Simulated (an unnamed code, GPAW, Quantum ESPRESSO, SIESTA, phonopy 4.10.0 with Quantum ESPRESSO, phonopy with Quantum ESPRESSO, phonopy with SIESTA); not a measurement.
**NaAl (Pm-3m): phonons from several programs**

Wanted: supercells of NaAl (Pm-3m) of one size, with several sources of forces.

Method: DFT LDA, scalar-relativistic, plane waves, JTH PAW pseudopotentials (first level), in Quantum ESPRESSO 7.5.

The structure was built from a prototype and need not be the compound's stable phase.

### 1. Starting point

The structure is cubic, space group Pm-3m (No. 221). Conventional cell: a = 3.704 Å, b = 3.704 Å, c = 3.704 Å, α = 90.00°, β = 90.00°, γ = 90.00°. Al has 8 Na at 3.21 Å nearest. Nearest to Na lie 8 Al at 3.21 Å. Farther neighbours are not listed.

### 2. A first look

A cheap run with smearing and empty bands tells whether the crystal has a gap, which sets the smearing width and the k meshes later on.

This step: DFT LDA, scalar-relativistic, plane waves, PAW; PAW set soft_1 (unnamed code).

input.yaml reads:

```yaml
crystal:
  lattice:
    - [3.70418324, 0.0, 0.0]
    - [0.0, 3.70418324, 0.0]
    - [0.0, 0.0, 3.70418324]
  atoms:
    - { symbol: Al, position: [0.0, 0.0, 0.0] }
    - { symbol: Na, position: [0.5, 0.5, 0.5] }
kpoints:
  mp_grid: { grid: [6, 6, 6] }
hamiltonian:
  xc: lda
  pseudopotentials: { kind: paw, paw: { folder: soft_1 }, xc_functional: pbe }
scf:
  occupations: { method: gaussian, width: 0.1 }
output:
  forces: true
  stress: true
  eigenvalues: true
```

Launch:

```bash
$ dft run input.yaml --threads 4 --pin off --max-ram 9216MiB --backend cpu --events-out ev --progress --plain --runs-dir out
```

Numbers of over 12 decimals in the logs are rounded to 6 here.

What it wrote:

```text
Engine: dft, x86_64-unknown-linux-gnu
Pseudopotentials: kind: paw
Pseudopotential: Al, paw, valence charge 3, recommended cutoff 420 eV (normal), soft_1/Al.paw
Pseudopotential: Na, paw, valence charge 9, recommended cutoff 420 eV (normal), soft_1/Na.paw
Functional definition: SPW92
  exchange = slater_x
  correlation = pw_c
Crystal: 2 atoms, lattice volume = 50.825 Å³
Basis set: ecut = 420 eV, 1021 PW (Γ)
Bands: 10, of which v1, the nominal top of the filled ones, is band 6 counted from 1 (5 counted from 0)
Symmetry: 48 space group operations
Space group: Pm-3m (ITA 221), of the structure as read, at distance tolerance 3.7e-5 Å
k-points: 20 of 216
Non-local potential: Al, projectors of the file, l = 0: 2, l = 1: 2, l = 2: 1
Non-local potential: Na, projectors of the file, l = 0: 3, l = 1: 2, l = 2: 1
PAW form: soft (Blöchl's): semilocal exchange-correlation on the pseudo side does not see the compensation charge
[...]
E_smearing   = -0.009568  (= −TS)
  E_closure    = -0.000000  (closes the sum)
  Σ components = -1978.764884   (vs F -1978.764884, Δ=0.00e0)
--- Forces (eV/Å), atoms counted from 1 ---
  atom   1  Al     0.00000000    -0.00000000     0.00000000
  atom   2  Na     0.00000000     0.00000000     0.00000000
  max |Σ_I F_I| component: 1.73e-29 eV/Å
--- Stress (GPa, compression-positive) ---
       -3.266331      -0.000000       0.000000
        0.000000      -3.266331      -0.000000
        0.000000       0.000000      -3.266331
  P = ⅓ Tr σ = -3.2663 GPa (-32.663 kbar)
--- Band table (eV; the first three rows and the last of 20) ---
  k-point 0: bands = ["-48.2106", "-20.7193", "-20.7193", "-20.7193", "-3.3887", "6.5121", "6.5121", "6.5121", "7.8528", "7.8528"]
  k-point 1: bands = ["-48.2104", "-20.7257", "-20.7187", "-20.7187", "-3.1101", "4.2370", "6.7113", "6.7113", "8.1362", "9.1430"]
  k-point 2: bands = ["-48.2100", "-20.7384", "-20.7176", "-20.7176", "-2.3341", "1.8548", "7.2248", "7.2248", "8.9492", "10.0680"]
  k-point 19: bands = ["-48.2081", "-20.7378", "-20.7378", "-20.7378", "1.8172", "3.5618", "3.5618", "3.5618", "6.4163", "6.4163"]
[key lines of the parts left out:]
SCF converged after 6 iterations
Free energy (F): -1978.764884 eV
Fermi energy:    3.126717 eV
```

It took 0.33 s on 4 threads of Intel Xeon Platinum 8488C (Sapphire Rapids), shared host; peak memory 0.29 GiB; 0.78 s of CPU time.

Numbers from this step:

- pressure: -3.266 GPa
- volume per atom: 25.41 Å³
- gap on the k-mesh: 0 eV

No gap opens on this mesh, so smearing is kept; the start stands at -3.3 GPa.

### 3. Relaxing the cell, Quantum ESPRESSO LDA

A level has its own equilibrium cell, which is sought here; levels that aren't relaxed below take the first one's cell. Plane waves with JTH PAW potentials: the basis doesn't move with the atoms and converges with the cutoff.

This step: DFT LDA, scalar-relativistic, plane waves, JTH PAW pseudopotentials (Quantum ESPRESSO 7.5).

relax.py reads:

```python
import os
import numpy as np
from ase.io import read, write
from ase.calculators.espresso import Espresso, EspressoProfile
from ase.constraints import FixSymmetry
from ase.optimize import BFGS
from ase.filters import FrechetCellFilter

def calculator(label):
    return Espresso(profile=EspressoProfile(command='mpirun -n 4 pw.x -nk 4', pseudo_dir=os.path.abspath('pseudo')), directory=label,
                    pseudopotentials={'Al': 'Al.upf', 'Na': 'Na.upf'}, kpts=(12, 12, 12),
                    input_data=dict(ecutwfc=68.0, ecutrho=340.0, occupations='smearing', smearing='fd', degauss=0.00735, conv_thr=1e-10,
                                    mixing_beta=0.7, electron_maxstep=200, tprnfor=True, tstress=True))

atoms = read('POSCAR')
atoms.set_constraint(FixSymmetry(atoms, symprec=1e-3))
atoms.calc = calculator('relax')
opt = BFGS(FrechetCellFilter(atoms), trajectory='relax.traj')
if not opt.run(fmax=0.002, steps=80):
    raise RuntimeError('relaxation not converged')
print('cell', atoms.cell.cellpar().round(4), 'volume per atom', round(atoms.get_volume() / len(atoms), 4))
```

POSCAR reads:

```
Al Na
 1.0000000000000000
     3.7041832399999999    0.0000000000000000    0.0000000000000000
     0.0000000000000000    3.7041832399999999    0.0000000000000000
     0.0000000000000000    0.0000000000000000    3.7041832399999999
 Al  Na 
   1   1
Direct
  0.0000000000000000  0.0000000000000000  0.0000000000000000
  0.5000000000000000  0.5000000000000000  0.5000000000000000
```

Launch:

```bash
$ python relax.py
```

What it wrote:

```text
[clock times left out]
Step          Energy          fmax
BFGS:    0    -1977.217938        0.495049
BFGS:    1    -1977.227986        0.466047
BFGS:    2    -1977.290817        0.125103
BFGS:    3    -1977.294985        0.021374
BFGS:    4    -1977.295027        0.000803
cell [ 3.5232  3.5232  3.5232 90.     90.     90.    ] volume per atom 21.867
```

Step by step:

```csv
step,energy less that of the first step (eV),volume (Å³)
1,0.0000,50.82
2,-0.0100,50.29
3,-0.0729,42.41
4,-0.0770,43.96
5,-0.0771,43.73
```

```csv
"conventional cell, symmetrised",before,after,change
a (Å),3.704,3.523,-4.9 %
b (Å),3.704,3.523,-4.9 %
c (Å),3.704,3.523,-4.9 %
volume (Å³/atom),25.41,21.87,-14.0 %
```

Final coordinates:

```
CELL_PARAMETERS angstrom
3.52322 0.00000 0.00000
0.00000 3.52322 0.00000
0.00000 0.00000 3.52322
ATOMIC_POSITIONS crystal
Al 0.00000 0.00000 0.00000
Na 0.50000 0.50000 0.50000
```

Numbers from this step:

| Quantity | Value |
| --- | --- |
| volume per atom | 21.87 Å³ |

The cutoff is raised for this step, since the stress converges more slowly than the forces and a low one would shrink the cell.

### 4. Displaced cells, Quantum ESPRESSO LDA (own cell)

Moving one atom of a 2×2×2 supercell by 0.02 Å and reading all forces gives a row of force constants; symmetry keeps the number of cells small.

forces.py reads:

```python
import os
import numpy as np
from ase.io import read, write
from ase.calculators.espresso import Espresso, EspressoProfile
from glob import glob

def calculator(label):
    return Espresso(profile=EspressoProfile(command='mpirun -n 4 pw.x -nk 4', pseudo_dir=os.path.abspath('pseudo')), directory=label,
                    pseudopotentials={'Al': 'Al.upf', 'Na': 'Na.upf'}, kpts=(5, 5, 5),
                    input_data=dict(ecutwfc=50.0, ecutrho=250.0, occupations='smearing', smearing='fd', degauss=0.00735, conv_thr=1e-10,
                                    mixing_beta=0.7, electron_maxstep=200, tprnfor=True, tstress=False))

forces = []
for name in sorted(glob('POSCAR-*')):
    atoms = read(name, format='vasp')
    atoms.calc = calculator(name.replace('POSCAR', 'disp'))
    forces.append(atoms.get_forces())
    print(name, 'energy', round(atoms.get_potential_energy(), 6), 'eV  largest force', round(float(abs(forces[-1]).max()), 5), 'eV/A', flush=True)
np.save('forces.npy', np.array(forces))
```

POSCAR reads:

```
Al Na
 1.0000000000000000
     3.5232218999999980    0.0000000000000000    0.0000000000000000
     0.0000000000000000    3.5232218999999980    0.0000000000000000
     0.0000000000000000    0.0000000000000000    3.5232218999999980
 Al  Na 
   1   1
Direct
  0.0000000000000000  0.0000000000000000  0.0000000000000000
  0.5000000000000000  0.5000000000000000  0.5000000000000000
```

displace.py reads:

```python
import phonopy
from phonopy.interface.calculator import read_crystal_structure, write_supercells_with_displacements

cell, info = read_crystal_structure('POSCAR', interface_mode='vasp')
ph = phonopy.Phonopy(cell, supercell_matrix=[2, 2, 2], primitive_matrix='P')
ph.generate_displacements(distance=0.02)
write_supercells_with_displacements('vasp', ph.supercell, ph.supercells_with_displacements)
ph.save('phonopy_disp.yaml')
print(len(ph.supercells_with_displacements), 'displaced supercells of', len(ph.supercell), 'atoms')
```

Launch:

```bash
$ python displace.py
$ python forces.py
```

What it wrote:

```text
POSCAR-001 energy -15818.083062 eV  largest force 0.03353 eV/A
POSCAR-002 energy -15818.082846 eV  largest force 0.0552 eV/A
```

The largest force components lie between 0.034 and 0.055 eV/Å. The forces are taken at 50 Ry, well under the cutoff of the relaxation, so they carry a larger basis error.

### 5. Force constants by phonopy, Quantum ESPRESSO LDA (own cell)

Forces over shifts give the constants, symmetry fills in the rest, and the drift of the forces is removed so that the acoustic modes vanish at Γ. Only wavevectors that fit the supercell are exact.

phonons.py reads:

```python
import numpy as np
import phonopy

ph = phonopy.load('phonopy_disp.yaml', produce_fc=False, is_nac=False)
f = np.load('forces.npy')
ph.forces = f - f.mean(axis=1, keepdims=True)
ph.produce_force_constants()
ph.symmetrize_force_constants()
ph.run_mesh([2, 2, 2], is_gamma_center=True)
for q, w, x in zip(ph.mesh.qpoints, ph.mesh.weights, ph.mesh.frequencies):
    print('q', np.round(q, 4), 'weight', w, 'THz', np.round(x, 3))
ph.run_mesh([15, 15, 15], is_gamma_center=True)
ph.run_thermal_properties(temperatures=[100, 300], cutoff_frequency=0.05)
for t, F, S, C in zip(*ph.thermal_properties.thermal_properties):
    print(f'T {t:.0f} K  F {F:.3f} kJ/mol  S {S:.3f} J/K/mol  Cv {C:.3f} J/K/mol')
```

Launch:

```bash
$ python phonons.py
```

What it wrote:

```text
q [0. 0. 0.] weight 1 THz [0.    0.    0.    6.862 6.862 6.862]
q [-0.5  0.   0. ] weight 3 THz [0.963 5.007 5.007 5.012 5.012 5.708]
q [-0.5 -0.5  0. ] weight 3 THz [-3.334 -3.334  4.955  5.372  7.131  7.131]
q [-0.5 -0.5 -0.5] weight 1 THz [2.955 2.955 2.955 5.8   5.8   5.8  ]
T 100 K  F 4.281 kJ/mol  S 17.398 J/K/mol  Cv 25.215 J/K/mol
T 300 K  F -3.295 kJ/mol  S 54.029 J/K/mol  Cv 38.279 J/K/mol
```

Numbers from this step:

```yaml
share_of_modes_beyond_3i_cm_minus1_on_the_dense_interpolated_mesh: 0.1844
lowest_frequency_on_the_path: -111.2 cm⁻¹
highest_optical_zone_centre_mode_no_lo_to_term: 228.9 cm⁻¹
lowest_optical_zone_centre_mode: 228.9 cm⁻¹
lowest_mode_on_the_q_mesh_acoustic_ones_at_the_zone_centre_apart: -111.2 cm⁻¹
```

No LO-TO term; unit eigenvectors of the mass-weighted matrix. Modes at Γ, with each element's share of the kinetic energy:

```csv
mode,frequency (cm⁻¹),symmetry,Al %,Na %
1,0.0,T1u,54,46
2,0.0,T1u,54,46
3,0.0,T1u,54,46
4,228.9,T1u,46,54
5,228.9,T1u,46,54
6,228.9,T1u,46,54
```

Displacements in mode 4 (228.9 cm⁻¹), the largest set to 1:
```
Al1  0.00 -0.85  0.00
Na2  0.00  1.00  0.00
```

Frequencies (cm⁻¹) at each irreducible wavevector; negative means imaginary. Frequencies by wavevector:

```csv
q (fractions),star,mode 1,mode 2,mode 3,mode 4,mode 5,mode 6
0 0 0,1,0,0,0,228.9,228.9,228.9
-0.5 0 0,3,32.11,167,167,167.2,167.2,190.4
-0.5 -0.5 0,3,-111.2,-111.2,165.3,179.2,237.8,237.8
-0.5 -0.5 -0.5,1,98.56,98.56,98.56,193.5,193.5,193.5
```

Phonopy, no LO-TO term. The phonon branches at the labelled points (cm⁻¹):

```csv
point,branch 1,branch 2,branch 3,branch 4,branch 5,branch 6
Γ,0,0,0,229,229,229
halfway,39,92,92,208,213,213
X,32,167,167,167,167,190
halfway,-89,57,166,173,211,226
M,-111,-111,165,179,238,238
halfway,-78,121,122,181,202,231
Γ,0,0,0,229,229,229
halfway,57,57,100,199,215,215
R,99,99,99,194,194,194
halfway,-79,68,138,181,211,227
X,32,167,167,167,167,190
jump to R,99,99,99,194,194,194
halfway,-58,-58,145,180,222,222
M,-111,-111,165,179,238,238
```

The phonon branches as a text plot (rows in cm⁻¹):

```
    231 |**         ******************             ****       ***
    216 |  **     ***     *  ****   * ******     ****       **
    202 |   ***  * *       ** *      *  * ***** **   **** **
    187 |     *** *       ****         *       ******  * *****
    172 |      ***********            *              *****    ***
    158 |      *         **                           ***     *
    143 |        *         **         *             ** *     *
    129 |     *   *          *         *           *        *
    114 |                     *      *           **        *
    100 |   **              **          *   *****     *   *
     85 |          *          **    *      *  * *    *
     71 |                      *         ** **  **  *      *
     56 |  *                    *       *         **
     42 |   ***            *    *  *  **  **     *
     27 | **   **                *   *                   *
     12 |**                        **                   *
     -2 |                         *
    -17 |                        *
    -31 |        *  *           *                           *
    -46 |         *            *                  *    *
    -60 |                 *  **                    *         *
    -75 |          * *                              * *
    -89 |           *    * **                        *        *
   -104 |            ******                                    **
         Γ      X      M          Γ            R        X|R     M
```

The phonon density of states has structure finer than the step of the table below, so its rows give means over 20 cm⁻¹, whole bins alone (the curve runs from -121 to 255 cm⁻¹). Peaks (cm⁻¹: height): Al -66.4: 0.0158, -49.9: 0.0122, 82.4: 0.00961, 113.1: 0.0141, 134.4: 0.0208, 176.9: 0.0131, 226.5: 0.0267; Na 181.6: 0.0368, 226.5: 0.0549.

Phonopy on the run's constants, 17x17x17 mesh, Gaussian sigma 2.7 cm-1. Phonon density of states against wavenumber; means over each step; values in 1/cm⁻¹/cell:

```csv
wavenumber (cm⁻¹),Al,Na
-100,0.00660,0.00240
-80,0.0126,0.00437
-60,0.0106,0.00382
-40,0.00608,0.00246
-20,0.00364,0.00145
0,0.00140,4.9e-4
20,0.00289,9.7e-4
40,0.00356,0.00137
60,0.00653,0.00254
80,0.00725,0.00317
100,0.00906,0.00371
120,0.0135,0.00433
140,0.0150,0.00533
160,0.00780,0.00740
180,0.0106,0.0295
200,0.00990,0.0258
220,0.0187,0.0413
240,0.00411,0.00958
```

The thermal lines of the log leave the imaginary modes out and are not taken as results.

The lowest mode on the 2×2×2 mesh, acoustic ones at Γ apart, is imaginary, 111i cm⁻¹.

### 6. Relaxing the cell, SIESTA LDA DZ

A level has its own equilibrium cell, which is sought here; levels that aren't relaxed below take the first one's cell. Strictly confined atomic orbitals (DZ) keep the basis small; forces then carry an error of the basis and a ripple from the real-space grid.

This step: DFT LDA, numerical atomic orbitals (DZ), PseudoDojo norm-conserving pseudopotentials converted to PSML (SIESTA 5.4.2).

relax.py reads:

```python
import os
import numpy as np
from ase.io import read, write
from ase.units import Rydberg
from ase.calculators.siesta import Siesta
from ase.calculators.siesta.parameters import Species
from ase.constraints import FixSymmetry
from ase.optimize import BFGS
from ase.filters import FrechetCellFilter

def calculator(label):
    return Siesta(label='siesta', directory=label, command='mpirun -n 4 siesta < PREFIX.fdf > PREFIX.out', xc='PW92', basis_set='DZ',
                  energy_shift=0.02 * Rydberg, mesh_cutoff=800 * Rydberg, spin='non-polarized', pseudo_path=os.path.abspath('pseudo'), symlink_pseudos=True,
                  species=[Species(symbol=e, basis_set='DZ', pseudopotential=e + '.psml') for e in ['Al', 'Na']],
                  fdf_arguments={'kgrid.MonkhorstPack': ['12 0 0 0.0', '0 12 0 0.0', '0 0 12 0.0'], 'SCF.DM.Tolerance': 1e-6, 'MaxSCFIterations': 200, 'SCF.MustConverge': True,
                                 'ElectronicTemperature': '0.1 eV', 'SCF.Mixer.Weight': 0.2, 'SCF.Mixer.History': 8, 'Diag.ParallelOverK': True,
                                 'Grid.CellSampling': ['0.5 0.5 0.0', '0.5 0.0 0.5', '0.0 0.5 0.5']})

atoms = read('POSCAR')
atoms.set_constraint(FixSymmetry(atoms, symprec=1e-3))
atoms.calc = calculator('relax')
opt = BFGS(FrechetCellFilter(atoms), trajectory='relax.traj')
if not opt.run(fmax=0.002, steps=80):
    raise RuntimeError('relaxation not converged')
print('cell', atoms.cell.cellpar().round(4), 'volume per atom', round(atoms.get_volume() / len(atoms), 4))
```

POSCAR is that of step 4.

Launch:

```bash
$ python relax.py
```

What it wrote:

```text
[clock times left out]
Step          Energy          fmax
BFGS:    0    -1303.105238        0.385096
BFGS:    1    -1303.111262        0.343716
BFGS:    2    -1303.131141        0.067754
BFGS:    3    -1303.131841        0.004421
BFGS:    4    -1303.131844        0.000032
cell [ 3.4463  3.4463  3.4463 90.     90.     90.    ] volume per atom 20.4663
```

Hardware: 4 MPI ranks.

The steps of the relaxation:

```csv
step,energy less that of the first step (eV),volume (Å³)
1,0.0000,43.73
2,-0.0060,43.37
3,-0.0259,40.50
4,-0.0266,40.96
5,-0.0266,40.93
```

```csv
"conventional cell, symmetrised",before,after,change
a (Å),3.523,3.446,-2.2 %
b (Å),3.523,3.446,-2.2 %
c (Å),3.523,3.446,-2.2 %
volume (Å³/atom),21.87,20.47,-6.4 %
```

Final coordinates:

```
Al Na
1.0
     3.44633    0.00000    0.00000
     0.00000    3.44633    0.00000
     0.00000    0.00000    3.44633
Al Na
1 1
Direct
  0.00000 0.00000 0.00000
  0.50000 0.50000 0.50000
```

Worked out from the results:

* volume per atom: 20.47 Å³

Its volume is 6.4 % below that of the first level, more than one functional should allow: the basis or the potentials of one of the two are at fault.

### 7. Displaced cells, SIESTA LDA DZ (own cell)

forces.py reads:

```python
import os
import numpy as np
from ase.io import read, write
from ase.units import Rydberg
from ase.calculators.siesta import Siesta
from ase.calculators.siesta.parameters import Species
from glob import glob

def calculator(label):
    return Siesta(label='siesta', directory=label, command='mpirun -n 4 siesta < PREFIX.fdf > PREFIX.out', xc='PW92', basis_set='DZ',
                  energy_shift=0.02 * Rydberg, mesh_cutoff=800 * Rydberg, spin='non-polarized', pseudo_path=os.path.abspath('pseudo'), symlink_pseudos=True,
                  species=[Species(symbol=e, basis_set='DZ', pseudopotential=e + '.psml') for e in ['Al', 'Na']],
                  fdf_arguments={'kgrid.MonkhorstPack': ['5 0 0 0.0', '0 5 0 0.0', '0 0 5 0.0'], 'SCF.DM.Tolerance': 1e-6, 'MaxSCFIterations': 200, 'SCF.MustConverge': True,
                                 'ElectronicTemperature': '0.1 eV', 'SCF.Mixer.Weight': 0.2, 'SCF.Mixer.History': 8, 'Diag.ParallelOverK': True,
                                 'Grid.CellSampling': ['0.5 0.5 0.0', '0.5 0.0 0.5', '0.0 0.5 0.5']})

forces = []
for name in sorted(glob('POSCAR-*')):
    atoms = read(name, format='vasp')
    atoms.calc = calculator(name.replace('POSCAR', 'disp'))
    forces.append(atoms.get_forces())
    print(name, 'energy', round(atoms.get_potential_energy(), 6), 'eV  largest force', round(float(abs(forces[-1]).max()), 5), 'eV/A', flush=True)
np.save('forces.npy', np.array(forces))
```

POSCAR reads:

```
Al Na
 1.0000000000000000
     3.4463275000000011    0.0000000000000000    0.0000000000000000
     0.0000000000000000    3.4463275000000011    0.0000000000000000
     0.0000000000000000    0.0000000000000000    3.4463275000000011
 Al  Na 
   1   1
Direct
  0.0000000000000000  0.0000000000000000  0.0000000000000000
  0.5000000000000000  0.5000000000000000  0.5000000000000000
```

displace.py is that of step 4.

Launch:

```bash
$ python displace.py
$ python forces.py
```

What it wrote:

```text
POSCAR-001 energy -10425.064391 eV  largest force 0.05526 eV/A
POSCAR-002 energy -10425.064101 eV  largest force 0.08413 eV/A
```

Worked out from the results:

| Quantity | Value |
| --- | --- |
| net force left over, by displaced cell | 7.90e-4, 9.00e-5 eV/Å |

The largest force components lie between 0.055 and 0.084 eV/Å.

[end of part 1 of 2]

[Host names and launcher messages were left out of these logs when they were recorded.]

[Logs are printed without paths, hosts, clocks, repeated set-up lines and the standing remarks that a program may print on its own settings, such as how far it seeks lower states.]

[Hosts, paths, dates, database ids (printed as entryN), source tags and the programs' standing remarks are cut or masked in the printed files.]
